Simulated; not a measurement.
# What ZnBr2 (model cell, started as fluorite) distorts into, part 4 of 4

Aim: this structure of ZnBr2 (model cell, started as fluorite) is to be tested for unstable modes, and one is followed downhill.

DFT PBE, scalar-relativistic, plane waves, PAW.

So far. Step 5 (Energy along the mode, all amplitudes (two of the runs …): The lowest of the steps tried is the last one, at 0.6 Å, 252 meV/atom below the parent; the bottom of the well need not coincide with a step. Step 7 (The new phase in its own primitive cell): The largest force component left is 0.70 meV/Å and the pressure is 0.000 GPa, within the tolerances set. The cell now holds 34.30 Å³/atom. The relaxed cell has a = 3.916, c = 13.419 Å (conventional setting).

The structure was built from a prototype and need not be the compound's stable phase.

## Step 8: Modes of the new phase, k-mesh 6×6×2, occupations fixed (continued)

Patterns of degenerate modes are one choice out of their space. The modes at Γ (shares of kinetic energy by element, %):

```
mode  frequency (cm⁻¹)  symmetry  Zn %  Br %
   1               0.0  acoustic    29    71
   2               0.0  acoustic    29    71
   3               0.0  acoustic    29    71
   4               6.0        Eg    29    71
   5               6.0        Eg    29    71
   6              11.8       B1g    29    71
   7              57.2        Eu    22    78
   8              57.2        Eu    22    78
   9              57.6        Eg    22    78
  10              57.6        Eg    22    78
  11             143.5       B2u     0   100
  12             144.0       A1g     0   100
  13             168.9        Eu    49    51
  14             168.9        Eu    49    51
  15             169.3        Eg    49    51
  16             169.3        Eg    49    51
  17             226.4       A2u    71    29
  18             238.1       B1g    71    29
```

Displacements in mode 8 (57.2 cm⁻¹), the largest set to 1:
```
Zn1  0.00 -0.65  0.00
Zn2  0.00 -0.65  0.00
Br3 -0.01 -0.47  0.00
Br4  0.00  1.00  0.00
Br5  0.00  1.00  0.00
Br6 -0.01 -0.47  0.00
```

Displacements in mode 18 (238.1 cm⁻¹), the largest set to 1:
```
Zn1  0.00  0.00 -1.00
Zn2  0.00  0.00  1.00
Br3  0.00  0.00 -0.41
Br4  0.00  0.00 -0.41
Br5  0.00  0.00  0.41
Br6  0.00  0.00  0.41
```

Optical modes at the zone centre, without and with the macroscopic field of the longitudinal modes; each column is sorted by frequency, so a row need not hold one and the same mode. Modes with and without the field, by row:

```
rank among optical modes  no field (cm⁻¹)  q along (1, 0, 0) (cm⁻¹)  q along (0, 0, 1) (cm⁻¹)
                       1                6                         6                         6
                       2                6                         6                         6
                       3             11.8                      11.8                      11.8
                       4             57.2                      57.2                      57.2
                       5             57.2                      57.6                      57.2
                       6             57.6                      57.6                      57.6
                       7             57.6                      64.5                      57.6
                       8            143.5                     143.5                     143.5
                       9              144                       144                       144
                      10            168.9                     168.9                     168.9
                      11            168.9                     169.3                     168.9
                      12            169.3                     169.3                     169.3
                      13            169.3                       212                     169.3
                      14            226.4                     226.4                     238.1
                      15            238.1                     238.1                     238.2
```

Born charge (rows field, columns displacement) (e), principal values of the symmetric part by kind of site:

```
atom  atoms with these values    low  middle   high   mean
 Zn1                        2   1.20    2.26   2.26   1.91
 Br3                        4  -1.78   -0.60  -0.48  -0.95
```

In full for Zn1:

```
2.26 0.00 0.00
0.00 2.26 0.00
0.00 0.00 1.20
```

High-frequency dielectric tensor:

```
3.34 0.00 0.00
0.00 3.34 0.00
0.00 0.00 2.69
```

Static dielectric tensor (ions relaxed, fixed cell):

```
6.68 0.00 0.00
0.00 6.68 0.00
0.00 0.00 2.98
```

Transverse modes. Lines of the infrared spectrum (strongest = 100):

```
position (cm⁻¹)  lines merged  relative intensity
              6             1                 0.0
             12             1                 0.0
             57             1                 9.2
             58             1                 0.0
            144             2                 0.0
            169             2                 100
            226             1                  14
            238             1                 0.0
```

Activity x (w_L - w)^4 (n + 1)/w, 532 nm, 300 K; modes without the macroscopic field alone. Lines of the Raman spectrum (strongest = 100):

```
position (cm⁻¹)  lines merged  relative intensity
              6             1                 0.0
             12             1                 0.1
             57             1                 0.0
             58             1                  36
            144             2                 100
            169             2                 0.2
            226             1                 0.0
            238             1                 0.2
```

Before it was imposed, the acoustic sum rule was missed by 7.8e-5 eV/Å² and the charge sum rule by 0.012 e. Small misses are needed for a sound result but don't prove that mesh and cutoff are converged. The lowest optical mode is real, 6.0 cm⁻¹.

The log warns of the k mesh: “the force constants stand on the 6×6×2 k-mesh, whose period is 13.22 times the interband length at k = (0.0000, 0.0000, 0.0000), direct gap 3.078 eV, under 14: take them and everything formed from them as unconverged”.

## Step 9: Summary of results

| Item | Value |
| --- | --- |
| unstable mode of the parent | q = (0, -0.5, -0.5), 146i cm⁻¹ |
| depth at the lowest point sampled | 252 meV/atom |
| largest atomic shift at that point | 0.6 Å |
| space group reached (within 0.01 Å) | P4_2/nmc |
| energy gained over the parent (first relaxation, on the mesh of the frozen mode) | 592 meV/atom |
| volume per atom, phase reached | 34.3 Å³ |
| gap on the k-mesh, phase reached | 3.05 eV |
| lowest optical zone-centre mode, phase reached | 6.0 cm⁻¹ |
| highest optical mode at the zone centre (no LO-TO term), phase reached | 238 cm⁻¹ |

Along this mode the structure falls into P4_2/nmc, 592 meV/atom below the parent. At the parent's cell the well is 251.9 meV/atom deep on the steps tried, with its lowest point at a shift of 0.6 Å. That is the last step tried, so the steps alone don't bracket the bottom of the well. Relaxing atoms and cell changes the gain by +340.22 meV/atom against the lowest step (energies at zero smearing). The new phase has no imaginary mode at the zone centre of its cell; other wavevectors were not checked. Of the 2 patterns followed to their end from this parent, this one reaches the lowest energy. Each path keeps the symmetry of its pattern, so a lower phase may lie along a pattern not tried. With the field response the log warns that the k mesh is coarse for the force constants too, so the frequencies may not be converged. With no gap, or one that is small against the smearing, the frequencies hang on the k mesh and the smearing, most of all near Kohn anomalies. A semilocal functional can close a gap that the real compound would have, so the metallic treatment may be an artefact of the level. An optical mode within 15 cm⁻¹ of zero is at the mercy of small errors in the force constants, and even its sign is uncertain. The starting cell was built on a prototype and not taken from a measurement, so the phase need not exist.

Measured cost of this study's runs, whether or not they are used above (PBE, ZnBr2, cutoff 420 eV), all on 4 threads of Arm Neoverse V2, shared host:

| run | atoms | k-mesh | q-mesh | runs | wall time |
| --- | --- | --- | --- | --- | --- |
| DFPT phonons | 3 | 12×12×12 | 4×4×4 | 1 | 9.3 min |
| SCF | 6 | 8×8×6 | – | 2 | 4 to 4.9 s each |
| cell relaxation | 6 | 8×8×6 | – | 1 | 3.1 min |
| cell relaxation | 6 | 6×6×2 | – | 1 | 5.2 s |
| DFPT phonons and Raman tensors | 6 | 6×6×2 | – | 1 | 6.3 min |

[Logs are printed without paths, hosts, clocks, repeated set-up lines and the standing remarks that a program may print on its own settings, such as how far it seeks lower states.]

[Hosts, paths, dates, database ids (printed as entryN), source tags and the programs' standing remarks are cut or masked in the printed files.]
